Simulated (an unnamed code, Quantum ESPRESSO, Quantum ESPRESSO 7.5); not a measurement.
## 1T-SbTeI, 1 layer: simulated STM images

Aim: filled- and empty-state images of 1T-SbTeI, 1 layer in the Tersoff-Hamann picture.

Program: Quantum ESPRESSO 7.5. Level of theory: plane-wave DFT, PBE, GBRV ultrasoft pseudopotentials (geometry and cross-check by the unnamed code with PAW datasets; geometry under PBE). Results are calculated unless marked as measured.

This is a report of a sequence of runs, with most program output left out.

## (1) The starting structure

The cell holds 3 atoms: 1 I, 1 Sb and 1 Te. Its edges and angles: a = 4.277 Å, b = 4.277 Å, c = 19.127 Å, α = 90.0°, β = 90.0°, γ = 120.0°. It derives from SbTeI. Vacuum lies along c.

This sheet is a model structure: its symmetry is held, and its stability is not tested here.

## (2) Geometry from the unnamed code

A relaxation in the unnamed code fixes the structure of this slab for the runs on it.

File input.yaml:

```yaml
crystal:
  lattice:
    - [4.27725, 0.0, 0.0]
    - [-2.138625, 3.7042071583, 0.0]
    - [0.0, 0.0, 19.1274305554]
  atoms:
    - { symbol: I, position: [0.6666666667, 0.3333333333, 0.4182474994] }
    - { symbol: Sb, position: [0.0, 0.0, 0.503575989] }
    - { symbol: Te, position: [0.3333333333, 0.6666666667, 0.5817525006] }
kpoints:
  mp_grid: { grid: [6, 6, 1] }
hamiltonian:
  xc: pbe
scf:
  occupations: { method: fermi_dirac, width: 0.05 }
  convergence: { dr2_threshold: 1.0e-08 }
relax:
  f_tol: 0.02
output:
  write_potential: true
  write_density: true
  volumetric_format: npy
```

On the command line:

```
$ dft run input.yaml --threads 2 --pin off --max-ram 4096MiB --backend cpu --events-out ev --progress --plain --runs-dir out
```

Wall time 12 s (2 threads of AMD EPYC 7R43, shared host); peak memory 0.57 GiB; 21 s of CPU time.

Relaxation path:

```
step  energy less that of the first step (eV)  largest force component (eV/Å)
   1                                   0.0000                          2.1015
   2                                  -0.4711                          0.8623
   3                                  -0.5624                          0.2706
   4                                  -0.5692                          0.0455
   5                                  -0.5694                          0.0027
```

Forces are held to the 6 operations that the run works with; a distortion that breaks them can't arise in this run.

The atoms that moved most (Å):

```
atom     dx     dy      dz  length
  I1  0.000  0.000  -0.349   0.349
 Te3  0.000  0.000   0.275   0.275
 Sb2  0.000  0.000   0.074   0.074
```

The relaxed structure:

```xyz
3
Lattice="4.2772 0.0000 0.0000 -2.1386 3.7042 0.0000 0.0000 0.0000 19.1274" Properties=species:S:1:pos:R:3
I     2.1386    1.2347    7.6512
Sb    0.0000    0.0000    9.7060
Te    0.0000    2.4695   11.4024
```

The relaxation lowers the energy by 190 meV an atom.

This step gave:

- free energy: -20978.0855 eV
- Fermi energy: -0.2749 eV
- gap by band count: 1.291 eV
- symmetry operations: 6

## (3) Ground state

The faces differ, yet the run goes without a dipole correction: the window maps sit close to the surface, but its vacuum levels are no clean work functions.

Level of this step: plane-wave DFT, PBE, GBRV ultrasoft pseudopotentials (Quantum ESPRESSO 7.5).

File scf.in:

```
&control
  prefix = 'scf'
  outdir = './out'
  pseudo_dir = './pseudo'
  calculation = 'scf'
  tprnfor = .true.
/
&system
  ibrav = 0
  nat = 3
  ntyp = 3
  ecutwfc = 40
  ecutrho = 200
  occupations = 'smearing'
  smearing = 'gaussian'
  degauss = 0.01
/
&electrons
  conv_thr = 1e-07
  mixing_beta = 0.4
  electron_maxstep = 120
  mixing_mode = 'local-TF'
/
ATOMIC_SPECIES
  I   126.9045  i_pbe_v1.uspp.F.UPF
  Sb  121.7600  sb_pbe_v1.4.uspp.F.UPF
  Te  127.6000  te_pbe_v1.uspp.F.UPF
CELL_PARAMETERS angstrom
  4.27724999997864 0.00000000000000 0.00000000000000
  -2.13862499998932 3.70420715831850 0.00000000000000
  0.00000000000000 0.00000000000000 19.12743055540000
ATOMIC_POSITIONS crystal
  I   0.666666666667 0.333333333333 0.400010815153
  Sb  0.000000000000 0.000000000000 0.507438275782
  Te  0.333333333333 0.666666666667 0.596126898065
K_POINTS automatic
  6 6 1 0 0 0
```

On the command line:

```
$ OMP_NUM_THREADS=1 mpirun -n 2 pw.x -nk 2 -in scf.in > scf.out
```

Read from the output:

```
free energy  : -3770.8804 eV
Fermi energy : -0.8666 eV
```

Routines nest. By routine:

```
  routine  calls
    PWSCF      1
electrons      1
 sum_band     13
  c_bands     13
     newd     14
  cegterg     52
    h_psi    245
     fftw   5458
 vloc_psi    245
  mix_rho     13
 init_run      1
     ffts   1503
 v_of_rho     14
      fft    191
```

## (4) Potential by pp.x

The electrostatic potential (plot_num = 11) is written and averaged over planes.

File pot.in:

```
&inputpp
  prefix = 'scf'
  outdir = './out'
  filplot = 'pot.dat'
  plot_num = 11
/
```

On the command line:

```
$ OMP_NUM_THREADS=1 mpirun -n 2 pp.x -in pot.in > pot.out
```

Hardware: 2 MPI ranks.

This step gave:

| Item | Value |
| --- | --- |
| slope of the potential above | 0.03833 eV/Å |
| upper vacuum line continued to the top atoms, over the Fermi level | 4.470 eV |
| slope of the potential below | 0.03819 eV/Å |
| lower vacuum line continued to the bottom atoms, over the Fermi level | 5.059 eV |

Electrostatic potential energy of an electron; zero at the Fermi level, which the smearing puts inside the gap. The potential energy, planar mean by z:

```
z (Å)  potential energy, planar mean (eV)
  0.0                                4.77
  0.5                                4.79
  1.0                                4.80
  1.5                                4.82
  2.0                                4.84
  2.5                                4.86
  3.0                                4.88
  3.5                                4.90
  4.0                                4.92
  4.5                                4.93
  5.0                                4.94
  5.5                                4.89
  6.0                                4.62
  6.5                                3.36
  7.0                               -2.46
  7.5                               -10.0
  8.0                               -8.27
  8.5                               -1.32
  9.0                               -2.89
  9.5                               -8.64
 10.0                               -8.39
 10.5                               -3.43
 11.0                                9.21
 11.5                                15.3
 12.0                                5.89
 12.5                                2.40
 13.0                                4.00
 13.5                                4.42
 14.0                                4.54
 14.5                                4.58
 15.0                                4.61
 15.5                                4.63
 16.0                                4.65
 16.5                                4.67
 17.0                                4.69
 17.5                                4.70
 18.0                                4.72
 18.5                                4.74
 19.0                                4.76
```

The vacuum slopes by 38 meV/Å, alike on both sides: the field of the images of an uncorrected polar slab, so these levels are no clean work functions.

## (5) Denser mesh at fixed density

An energy window needs more k-points and empty bands than the ground state, and tightly converged tails in the vacuum.

nscf.in, as its differences from the input of step 3:

```diff
@@ -1,7 +1,6 @@
 &control
-  prefix = 'scf'
+  prefix = 'nscf'
   outdir = './out'
   pseudo_dir = './pseudo'
-  calculation = 'scf'
-  tprnfor = .true.
+  calculation = 'nscf'
 /
@@ -16,5 +15,6 @@
   degauss = 0.01
+  nbnd = 21
 /
 &electrons
-  conv_thr = 1e-07
+  conv_thr = 1e-09
   mixing_beta = 0.4
@@ -22,2 +22,3 @@
   mixing_mode = 'local-TF'
+  diago_full_acc = .true.
 /
@@ -36,2 +37,2 @@
 K_POINTS automatic
-  6 6 1 0 0 0
+  18 18 1 0 0 0
```

On the command line:

```
$ cp -r out/scf.save out/nscf.save
$ cp out/scf.xml out/nscf.xml
$ OMP_NUM_THREADS=1 mpirun -n 2 pw.x -nk 1 -in nscf.in > nscf.out
```

This step gave:

- Fermi energy: -0.8504 eV

Routines nest. By routine:

```
     routine  calls
       PWSCF      1
   electrons      1
     c_bands      1
     cegterg    155
       h_psi   2937
    vloc_psi   2937
        fftw  62032
h_psi:calbec   2937
      calbec   2937
  add_vuspsi   2937
       s_psi   2937
    init_run      1
     cdiaghg   2782
      hinit0      1
```

## (6) States from -1 to 0 eV

plot_num = 10 sums |ψ|² between emin and emax. In the Tersoff-Hamann picture the current is taken as proportional to this sum, best at low bias; filled states show at negative sample bias.

File ildos0.in:

```
&inputpp
  prefix = 'nscf'
  outdir = './out'
  filplot = 'ildos0.dat'
  plot_num = 10
  emin = -1.8504
  emax = -0.8504
/
```

On the command line:

```
$ OMP_NUM_THREADS=1 mpirun -n 2 pp.x -in ildos0.in > ildos0.out
```

Numbers from this step:

- corrugation, -1 to 0 eV, current set at 3.5 Å: 0.5676 Å
- decay constant κ of the states from -1 to 0 eV (the density falls as exp(−2κz)): 1.177 Å⁻¹

Window -1 to 0 eV. The planar mean of the window's density by height over the top atom:

```
height over the top atom (Å)  planar mean of the window's density (e/Å³)
                        1.50                                     0.00248
                        1.70                                     0.00158
                        1.90                                      9.9e-4
                        2.10                                      6.2e-4
                        2.30                                      3.8e-4
                        2.50                                      2.4e-4
                        2.70                                      1.5e-4
                        2.90                                      9.3e-5
                        3.10                                      5.8e-5
                        3.30                                      3.6e-5
                        3.50                                      2.3e-5
                        3.70                                      1.4e-5
                        3.90                                      8.8e-6
                        4.10                                      5.5e-6
                        4.30                                      3.4e-6
                        4.50                                      2.2e-6
                        4.70                                      1.3e-6
                        4.90                                      8.5e-7
```

Density over a1 and a2. Window -1 to 0 eV about the Fermi level; constant height, 2.5 Å over the top atom.

Ten even steps from '_' (0.69 × 1e-4 e/Å³) to '@' (7.06 × 1e-4 e/Å³), each cell a mean:
```
__________......::::------========------::::....____________
________....::::----====++++++++======--::::....____________
______....::----==++++**********++++==----::....____________
__....::::--==++++**##########****++====--::....____________
....::::--==++**##%%%%%%%%%%%%##**++==----::....____________
..::::--==++**##%%@@@@@@@@@@%%##**++==--::::....__________..
::::--==++**##%%@@@@@@@@@@%%%%##**++==--::....__________....
::--==++**##%%@@@@@@@@@@@@%%##**++==--::::....__________....
----==++**##%%@@@@@@@@@@%%##**++==--::::....__________....::
--==++****##%%%%%%%%%%%%##**++==--::::....____________....::
--==++++**############**++++==--::::....____________....::::
--====++++**********++++==----::....________________....::::
----====++++++++++====----::::....__________________....::::
::------========------::::......____________________......::
::::::----------::::::......__________________________......
....::::::::::::........______________________________......
..................________________________________________..
____________________________________________________________
____________________________________________________________
________________________....................________________
__________________..........::::::::::........______________
______________......::::::::------::::::::......____________
```
Columns: a1 from 0 to 0.975; rows upwards: a2 from 0 to 0.975.

Density over a1 and a2. Window -1 to 0 eV about the Fermi level; constant height, 3.5 Å over the top atom.

Ten even steps from '0' (1.26 × 1e-5 e/Å³) to '9' (4.46 × 1e-5 e/Å³), each cell a mean:
```
000011122334444444433221100000
000112233455566555443221100000
001123345566777665543321100000
111234556777887766543321100000
122345667888888776543221100001
223456788999998776543221100011
234567889999998765433211100112
344667899999987765432111001112
345678899999877654322111011122
445678889988766543221110011123
445677888877655432211000111223
445666777665543322110000011223
344555665554432211100000011223
334444444433322110000000011222
233333333322211100000000011122
222222222211111000000000011112
111111111111100000000000011111
111111111100000110101100001111
000000000011111111111111000000
000000000111111222211111100000
000000011112222222222111100000
000000111223333333332211100000
```
Columns: a1 from 0 to 0.975; rows upwards: a2 from 0 to 0.975.

Tip height over the top atom over a1 and a2. Window -1 to 0 eV about the Fermi level; constant current, set by the mean density at 3.5 Å.

Ten even steps from '_' (3.19 Å) to '@' (3.75 Å), each cell a mean:
```
______..::--====++++******########******++++==--::::..______
__....::--==++++****##################****++==--::::..______
..::::--==++****####%%%%%%%%%%%%%%####****++==--::::..______
::--==++++**####%%%%%%@@@@@@@@%%%%%%##****++==--::::........
--==++****##%%%%%%@@@@@@@@@@@@%%%%%%##****++==--::::....::::
==++++**##%%%%@@@@@@@@@@@@@@@@%%%%%%##**++++==--::::::::::--
++++**##%%%%@@@@@@@@@@@@@@@@@@%%%%####**++==----::::::::--==
++**####%%%%@@@@@@@@@@@@@@@@@@%%%%##**++++==--::::::::--====
****##%%%%@@@@@@@@@@@@@@@@@@%%%%##**++++==--::::::::::--==++
**####%%%%@@@@@@@@@@@@@@%%%%%%##****++==--::::::::::--====++
**####%%%%%%@@@@@@@@%%%%%%####**++++==--::::::::::::--==++++
**####%%%%%%%%%%%%%%%%####****++====--::::......::::--==++++
****##################****++++==----::..........::::--==++++
++******########******++++====--::::............::::--====++
++++++**********++++++====----::::..............::::----====
====++++++++++========----::::::................::::------==
----========----------::::::::................::::::::------
::::::::::::::::::::::::::::::::::::::::::::::::::::::::::::
..............::::::::::::::--------------::::::::::::......
________........::::--------============------::::::........
__________....::::----======++++++++++======----::::....____
________..::::--====++++++**********++++++====--::::..______
```
Columns: a1 from 0 to 0.975; rows upwards: a2 from 0 to 0.975.

Density of the states in the window in the ca plane at fractional y = 0.000, with atoms of Sb within 0.2 Å of it.

Ten steps, logarithmic in the rise over the least value, from '0' (0.00 × 1e-2 Å⁻³) to '9' (6.79 × 1e-2 Å⁻³), each cell a mean:
```
00000000000011135877723112111000000000000000
00000000000112224677543233221100000000000000
00000000001233432456533444432110000000000000
00000000012345554223234565543210000000000000
00000000012356665422345666654210000000000000
00000000012356665432345666654211000000000000
00000000012345654322235666543210000000000000
00000000001234443344433455443210000000000000
00000000001123223577642333322100000000000000
00000000000011125776543122211000000000000000
00000000000001136879923111110000000000000000
```
Columns run along c (16.0 Å, from fractional 0.13 to 0.97 of the cell), rows up along a (4.3 Å). Atoms in or near the plane, at fractional coordinates: Sb at (0.51, 0.00).

Shared out to the nearest atoms, the density of the states in the window (by size) has 45 % on Te; its largest share on one atom is 45 % (Te3), and it takes 2 of the 3 atoms to pass 80 %.

[end of part 1 of 2]

[Logs are printed without paths, hosts, clocks, repeated set-up lines and the standing remarks that a program may print on its own settings, such as how far it seeks lower states.]

[Hosts, paths, dates, database ids (printed as entryN), source tags and the programs' standing remarks are cut or masked in the printed files.]

[Maps of the electrostatic potential energy from the unnamed code leave out the sawtooth potential of an applied field or a dipole correction, so their vacuum need not be flat; planar profiles and work functions include it.]
